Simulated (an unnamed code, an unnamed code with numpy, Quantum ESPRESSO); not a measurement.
# GeCl2 (invented, fluorite type): Seebeck coefficient, 300 K against p-type doping, fitted and tested on a withheld row

System: GeCl2 (invented, fluorite type), 1 Ge and 2 Cl in the cell, space group Fm-3m. Cell as run: a = 4.522, b = 4.522, c = 4.522 Å, angles 60.0, 60.0, 60.0°, 3 atoms.

Method: DFT LDA, scalar-relativistic, plane waves, PseudoDojo norm-conserving pseudopotentials (Quantum ESPRESSO 7.5 and the unnamed code). Semilocal functionals usually give gaps that are too small, and light masses that are too light along with them. Spin–orbit coupling is left out, which can shift and split bands of the heavier elements. The structure was built on a prototype and is not known to exist; its stability against other structures was not tested. The cutoff lies under the value recommended for these files.

Boltzmann transport in rigid bands with a constant relaxation time, without phonon drag. Mean of the diagonal.

The table, with one value held back:

```csv
p-type doping (cm⁻³),"Seebeck coefficient, 300 K (μV/K)"
1.000e17,817.2
1.000e18,618.8
3.000e18,524.3
1.000e19,421.1
3.000e19,328.1
1.000e20,?
3.000e20,148.8
1.000e21,79.1
```

Q: Fit the rows given and predict the Seebeck coefficient, 300 K at p-type doping = 1.000e20 cm⁻³.

**Law.** For a non-degenerate semiconductor the Seebeck coefficient moves by (k/e) ln 10 = 198 μV/K for each decade of carriers, a straight line in log10 n. Only rows with |S| over 200 μV/K (a picked bound, near the onset of degeneracy) and past any maximum of |S| are used. In symbols, S = c0 + c1 log10 n, with Seebeck coefficient, 300 K in μV/K.

**Fit.** Least squares on 5 rows: the means are 18.3908 for log10 n and 541.9 for the value; the sums about the means are Sxx = 3.64543 and Sxy = -720.278. So c1 = Sxy/Sxx = -197.584 and c0 = 541.9 − c1 × 18.3908 = 4175.62.

```csv
p-type doping (cm⁻³),log10 n,computed,fit,computed − fit
1.000e17,17,817.2,816.69,0.51
1.000e18,18,618.8,619.11,-0.31
3.000e18,18.477,524.3,524.86,-0.56
1.000e19,19,421.1,421.52,-0.42
3.000e19,19.477,328.1,327.28,0.82
```

The slope is -198 μV/K a decade, 100 % of the non-degenerate 198.

**Prediction.** At p-type doping = 1.000e20 cm⁻³, log10 n = 20, so the law predicts 223.94 μV/K. The computed value is 229.7 μV/K, 5.76 above the prediction (2.6 % of it). The row lies beyond the fitted rows, so this is an extrapolation. The miss is 10 times the rms residual of the fit, 0.55.

Measured cost of this study's runs, whether or not they are used above (unnamed code, LDA, GeCl2, 3 atoms, k-mesh 6×6×6, cutoff 1061.2 eV), all on 4 threads of Arm Neoverse V1, shared host:

| run | dense mesh | runs | wall time |
| --- | --- | --- | --- |
| SCF | – | 2 | 0.79 to 0.98 s each |
| SCF, dense-mesh levels and bands, from a saved state | 16×16×16 | 1 | 6.8 s |
| SCF and states at listed k-points, from a saved state | – | 3 | 1.5 to 6.5 s each |

[Launcher and loader lines and one remark on files are left out of these logs.]

[Logs are printed without paths, hosts, clocks, repeated set-up lines and the standing remarks that a program may print on its own settings, such as how far it seeks lower states.]

[Hosts, paths, dates, database ids (printed as entryN), source tags and the programs' standing remarks are cut or masked in the printed files.]
